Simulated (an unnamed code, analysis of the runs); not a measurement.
# Scatterers in a linear Na chain, part 2 of 3

Which defect blocks the current most, and in which spin?

unnamed code; DFT PBE, plane waves, PAW; relaxation of a chain's period (the session's first sound run).

So far, conductance of the junction (G₀): step 5 (transmission between the leads, 14 atoms, spin collinear …) 2.4e-4. Also absolute moment (μB): step 4 (relaxing the junction, 14 atoms, spin collinear, defect CN …) 2.51; step 5 2.51.

### Step 6. Landauer integrals, 14 atoms

This step: Landauer integrals over the computed T(E), interpolated linearly between its energies (analysis of the runs above).

Conductance and thermopower are moments of T(E) over the thermal window; sliding the window along E stands for a gate that leaves T(E) rigid.

This step gave:

| Item | Value |
| --- | --- |
| conductance at 300 K, interpolated from T(E) | 2.42e-4 G₀ |
| thermopower at 300 K | 5.281 μV/K |
| Lorenz number over L0 | 1.502 |
| spin polarisation of the transmission | 23.70 % |

T(E) held rigid; rough near sharp steps of T(E). Conductance at 300 K against shift of the leads' level:

```
shift of the leads' level (eV)  conductance at 300 K (G₀)
                         -0.85                     1.2e-4
                         -0.75                     4.7e-4
                         -0.70                     4.3e-4
                         -0.60                     4.3e-4
                         -0.50                     8.4e-4
                         -0.40                    0.00263
                         -0.35                    0.00423
                         -0.25                    0.00333
                         -0.15                     8.4e-4
                         -0.05                     2.9e-4
                          0.00                     2.4e-4
                          0.10                     3.8e-4
                          0.20                    0.00121
                          0.25                    0.00217
                          0.35                    0.00388
                          0.45                    0.00260
                          0.55                    0.00139
                          0.60                    0.00113
                          0.70                     8.2e-4
                          0.80                     5.7e-4
                          0.85                     4.8e-4
                          0.95                     3.5e-4
                          1.05                     2.8e-4
                          1.15                     2.5e-4
                          1.20                     3.5e-4
                          1.30                    0.00219
                          1.40                    0.00488
                          1.50                     0.0215
                          1.55                     0.0214
                          1.65                     0.0114
```

T(E) held rigid; rough near sharp steps of T(E). The thermopower at 300 K by shift of the leads' level:

shift of the leads' level (eV), thermopower at 300 K (μV/K) and a bar from the least value:
```
    -0.85       -188 
    -0.75        -15 #################
    -0.70         17 ####################
    -0.60        -35 ###############
    -0.50        -70 ############
    -0.40        -79 ###########
    -0.35        -37 ###############
    -0.25         66 #########################
    -0.15        112 ##############################
    -0.05         52 ########################
     0.00          5 ###################
     0.10        -73 ###########
     0.20        -91 ##########
     0.25        -71 ############
     0.35         -3 ##################
     0.45         46 #######################
     0.55         37 #######################
     0.60         28 ######################
     0.70         25 #####################
     0.80         27 #####################
     0.85         25 #####################
     0.95         20 #####################
     1.05         16 ####################
     1.15        -31 ################
     1.20       -119 #######
     1.30        -96 #########
     1.40       -125 ######
     1.50        -33 ###############
     1.55         26 #####################
     1.65         29 ######################
```

The two levels move by half the bias each and T(E) is held rigid. Table of current from the zero-bias T(E) by bias:

```csv
bias (V),current from the zero-bias T(E) (μA)
0.000,0
0.100,0.00196
0.200,0.00455
0.300,0.00885
0.400,0.0172
0.500,0.0333
0.600,0.0597
0.700,0.0917
0.800,0.120
0.900,0.139
1.000,0.152
1.100,0.161
1.200,0.167
1.300,0.173
1.400,0.178
1.500,0.183
1.600,0.187
1.700,0.190
1.800,0.192
1.900,0.193
2.000,0.194
```

By hand, Mott's formula: S = −(π²k²T/3e) d ln T/dE, and π²k²T/3e = 7.33 μV/K × eV at 300 K. The computed T is 5.6e-4 at -0.075 eV and 5.0e-4 at +0.065 eV (both spins added), so d ln T/dE ≈ -0.793 per eV and S ≈ 5.81 μV/K, against 5.28 from the integrals.

The thermopower is 5.28 μV/K. The Lorenz ratio is 1.50, where the Wiedemann-Franz law gives 1. Moving the level by up to 0.1 eV either way gives -73 to 92 μV/K.

### Step 7. Relaxation of the scattering region, 13 atoms, spin none, defect S placed at the side, top site

This step: DFT PBE, plane waves, PAW; relaxation of a junction in a chain, ends held (unnamed code).

System of this step: linear Na chain, S placed at the side, top site. The cell holds 13 atoms: 12 Na and 1 S. Cell: a = 7.500 Å, b = 7.500 Å, c = 40.435 Å, α = 90.0°, β = 90.0°, γ = 90.0°. Regions: held atoms, 7 atoms (7 Na); free atoms, 6 atoms (5 Na and 1 S). Vacuum lies along a and b. The structure's axis is c.

6 atoms at the defect are free to relax, while 7 stay where the perfect chain has them, so that the ends still repeat as a lead.

Input file input.yaml:

```yaml
crystal:
  lattice:
    - [7.5, 0.0, 0.0]
    - [0.0, 7.5, 0.0]
    - [0.0, 0.0, 40.4353613881]
  atoms:
    - { symbol: Na, position: [0.5, 0.5, 0.0] }
    - { symbol: Na, position: [0.5, 0.5, 0.083333333] }
    - { symbol: Na, position: [0.5, 0.5, 0.166666667] }
    - { symbol: Na, position: [0.5, 0.5, 0.25] }
    - { symbol: Na, position: [0.5, 0.5, 0.333333333] }
    - { symbol: Na, position: [0.5, 0.5, 0.416666667] }
    - { symbol: Na, position: [0.5, 0.5, 0.5] }
    - { symbol: Na, position: [0.5, 0.5, 0.583333333] }
    - { symbol: Na, position: [0.5, 0.5, 0.666666667] }
    - { symbol: Na, position: [0.5, 0.5, 0.75] }
    - { symbol: Na, position: [0.5, 0.5, 0.833333333] }
    - { symbol: Na, position: [0.5, 0.5, 0.916666667] }
    - { symbol: S, position: [0.5, 0.850493333, 0.5] }
kpoints:
  mp_grid: { grid: [1, 1, 2] }
scf:
  occupations: { method: fermi_dirac, width: 0.05 }
hamiltonian:
  xc: pbe
relax:
  constraints: [{ sites: [0, 1, 2, 3, 9, 10, 11] }]
  f_tol: 0.03
  max_steps: 40
```

On the command line:

```bash
dft run input.yaml --threads 4 --pin off --max-ram 8192MiB --backend cpu --events-out ev --progress --plain --runs-dir out
```

Elapsed: 77 s, on 4 threads of Intel Xeon Platinum 8259CL at 2.50GHz (Skylake/Cascade Lake), shared host; peak memory 2.1 GiB.

Step by step:

```
step  energy less that of the first step (eV)  largest force component (eV/Å)
   1                                   0.0000                          0.8428
   2                                  -0.1977                          0.6714
   3                                  -0.4291                          0.5511
   4                                  -0.6959                          0.4979
   5                                  -0.9884                          0.4631
   6                                  -1.2916                          0.5602
   7                                  -1.6519                          0.6223
   8                                  -1.9770                          0.5812
   9                                  -2.2457                          0.4053
  10                                  -2.4045                          0.2022
  11                                  -2.4715                          0.1268
  12                                  -2.4842                          0.0297
  13                                  -2.4842                          0.0302
  14                                  -2.4868                          0.0099
  15                                  -2.4903                          0.0508
  16                                  -2.4931                          0.0303
  17                                  -2.4949                          0.0085
  18                                  -2.4958                          0.0090
  19                                  -2.4968                          0.0089
```

Forces are held to the 4 operations that the run works with; a distortion that breaks them can't arise in this run.

The atoms that moved most (Å):

```csv
atom,dx,dy,dz,length
S13,0.000,-2.606,0.000,2.606
Na7,0.000,-2.498,0.000,2.498
Na8,0.000,0.475,-0.856,0.979
Na6,0.000,0.475,0.856,0.979
Na9,0.000,0.774,-0.268,0.819
Na5,0.000,0.774,0.268,0.819
```

Numbers from this step:

| Quantity | Value |
| --- | --- |
| energy at zero smearing | -18735.1831 eV |

The largest force component on a free atom ends at 0.009 eV/Å, under the limit of 0.03. S ends nearest to Na at 2.52 Å, Na at 2.55 Å and Na at 2.55 Å. 5 atoms of the wire itself, hydrogen apart, moved by over 0.45 Å, up to 2.50 Å.

### Step 8. The open system, 13 atoms, spin none, defect S placed at the side, top site

This step: DFT PBE, plane waves, PAW; transmission of a junction in a chain (unnamed code).

The transmission is computed for this geometry, without spin, unlike the transmission run before.

Input file input.yaml:

```yaml
crystal:
  lattice:
    - [7.5, 0.0, 0.0]
    - [0.0, 7.5, 0.0]
    - [0.0, 0.0, 40.4353613881]
  atoms:
    - { symbol: Na, position: [0.5, 0.5, 0.0] }
    - { symbol: Na, position: [0.5, 0.5, 0.083333333] }
    - { symbol: Na, position: [0.5, 0.5, 0.166666667] }
    - { symbol: Na, position: [0.5, 0.5, 0.25] }
    - { symbol: Na, position: [0.5, 0.6032243438, 0.3399591546] }
    - { symbol: Na, position: [0.5, 0.5632901131, 0.4378476789] }
    - { symbol: Na, position: [0.5, 0.1669805784, 0.5] }
    - { symbol: Na, position: [0.5, 0.5632901131, 0.5621523211] }
    - { symbol: Na, position: [0.5, 0.6032243438, 0.6600408454] }
    - { symbol: Na, position: [0.5, 0.5, 0.75] }
    - { symbol: Na, position: [0.5, 0.5, 0.833333333] }
    - { symbol: Na, position: [0.5, 0.5, 0.916666667] }
    - { symbol: S, position: [0.5, 0.502982102, 0.5] }
kpoints:
  mp_grid: { grid: [1, 1, 3] }
scf:
  occupations: { method: fermi_dirac, width: 0.05 }
hamiltonian:
  xc: pbe
output:
  transmission:
    e_range: [-2, 2]
    de: 0.035
    kmesh: [1, 1]
    reduced_basis: true
    leads: [[11, 0]]
  dos: { projected: true, e_range: [-4, 3] }
  write_potential: true
  write_density: true
  volumetric_format: npy
```

The job ended after 25 s (4 threads; peak memory 1.9 GiB).

Numbers from this step:

| Property | Result |
| --- | --- |
| energy at zero smearing | -18735.1876 eV |
| transmission at the energy nearest the Fermi level, one spin | 0.3880 |
| step of the lead's Hamiltonian | 76 meV |
| conductance of the junction | 0.3860 G₀ |

The transmission, one spin by energy, zero at the Fermi level:

energy (eV), transmission, one spin and a bar:
```
    -2.00      0.000 
    -1.90      0.000 
    -1.79      0.000 
    -1.69      0.000 
    -1.58      0.000 
    -1.48      0.000 
    -1.37      0.000 
    -1.23      0.000 
    -1.12      0.000 
    -1.02      0.000 
    -0.92      0.000 
    -0.81      0.000 
    -0.70      0.002 
    -0.60      0.011 
    -0.49      0.041 #
    -0.39      0.105 ###
    -0.28      0.202 ######
    -0.18      0.310 #########
    -0.07      0.375 ###########
    -0.01      0.388 ############
     0.07      0.390 ############
     0.17      0.401 ############
     0.28      0.449 #############
     0.38      0.551 #################
     0.48      0.706 #####################
     0.59      0.871 ##########################
     0.69      0.975 #############################
     0.80      1.000 ##############################
     0.91      0.980 #############################
     1.01      0.944 ############################
     1.11      0.899 ###########################
     1.22      0.838 #########################
     1.36      0.712 #####################
     1.47      0.578 #################
     1.57      0.426 #############
     1.68      0.285 #########
     1.78      0.177 #####
     1.89      0.102 ###
     1.99      0.051 ##
```

Table of open channels of the lead, one spin by energy, zero at the Fermi level:

energy (eV), open channels of the lead, one spin and a bar:
```
    -2.00       0.00 
    -1.90       0.00 
    -1.79       0.00 
    -1.69       0.00 
    -1.58       0.00 
    -1.48       0.00 
    -1.37       0.00 
    -1.23       0.00 
    -1.12       0.00 
    -1.02       0.00 
    -0.92       0.00 
    -0.81       1.00 ##############################
    -0.70       1.00 ##############################
    -0.60       1.00 ##############################
    -0.49       1.00 ##############################
    -0.39       1.00 ##############################
    -0.28       1.00 ##############################
    -0.18       1.00 ##############################
    -0.07       1.00 ##############################
    -0.01       1.00 ##############################
     0.07       1.00 ##############################
     0.17       1.00 ##############################
     0.28       1.00 ##############################
     0.38       1.00 ##############################
     0.48       1.00 ##############################
     0.59       1.00 ##############################
     0.69       1.00 ##############################
     0.80       1.00 ##############################
     0.91       1.00 ##############################
     1.01       1.00 ##############################
     1.11       1.00 ##############################
     1.22       1.00 ##############################
     1.36       1.00 ##############################
     1.47       1.00 ##############################
     1.57       1.00 ##############################
     1.68       1.00 ##############################
     1.78       1.00 ##############################
     1.89       1.00 ##############################
     1.99       1.00 ##############################
```

Projected DOS an atom over height of the atomic layer and energy from the Fermi level. Layers: Na Na Na Na Na Na NaS Na Na Na Na Na (hydrogen named only where alone); broadened by a Gaussian of 0.15 eV, since few k-points sample the long cell.

Ten even steps from '_' (0.00 states/eV) to '@' (2.32 states/eV), each cell a mean:
```
......____..::..____....
....::..__..::..__..::..
....::......::......::..
::....::..::::::..::....
::....--..::..::..--....
..--..--::::__::::--..--
::::--..++::__::++..--::
------==##..__..##==----
++++**##==__--__==##**++
======::..__@@__..::====
____________++__________
____________@@__________
____________%%__________
__________..%%..________
____________..__________
________________________
________________________
________________________
________________________
________________________
________________________
________________________
```
Columns: height of the atomic layer (Å) from 0 to 37.1 (not evenly spaced); rows upwards: energy from the Fermi level (eV) from -3.98 to 1.47.

The conductance is 0.386 G₀, with 1 channel a spin open in the lead. The lead's Hamiltonian steps by 76.0 meV, which the program calls too much for a lead.

### Step 9. Landauer integrals, 13 atoms

This step: Landauer integrals over the computed T(E), interpolated linearly between its energies (analysis of the runs above).

Numbers from this step:

```yaml
conductance_at_300_k_interpolated_from_t_e: 0.3858 G₀
thermopower_at_300_k: -2.329 μV/K
lorenz_number_over_l0: 0.9812
```

T(E) held rigid; rough near sharp steps of T(E). Table of conductance at 300 K by shift of the leads' level:

| shift of the leads' level (eV) | conductance at 300 K (G₀) |
| --- | --- |
| -0.700 | 0.00314 |
| -0.600 | 0.0134 |
| -0.500 | 0.0429 |
| -0.350 | 0.141 |
| -0.250 | 0.238 |
| -0.150 | 0.329 |
| -0.050 | 0.377 |
| 0.100 | 0.393 |
| 0.200 | 0.414 |
| 0.300 | 0.474 |
| 0.400 | 0.582 |
| 0.550 | 0.808 |
| 0.650 | 0.932 |
| 0.750 | 0.989 |
| 0.850 | 0.990 |
| 1.000 | 0.947 |
| 1.100 | 0.905 |
| 1.200 | 0.849 |
| 1.300 | 0.770 |
| 1.450 | 0.596 |
| 1.550 | 0.455 |
| 1.650 | 0.320 |

(Continued in part 3 of 3.)

[Logs are printed without paths, hosts, clocks, repeated set-up lines and the standing remarks that a program may print on its own settings, such as how far it seeks lower states.]

[Hosts, paths, dates, database ids (printed as entryN), source tags and the programs' standing remarks are cut or masked in the printed files.]
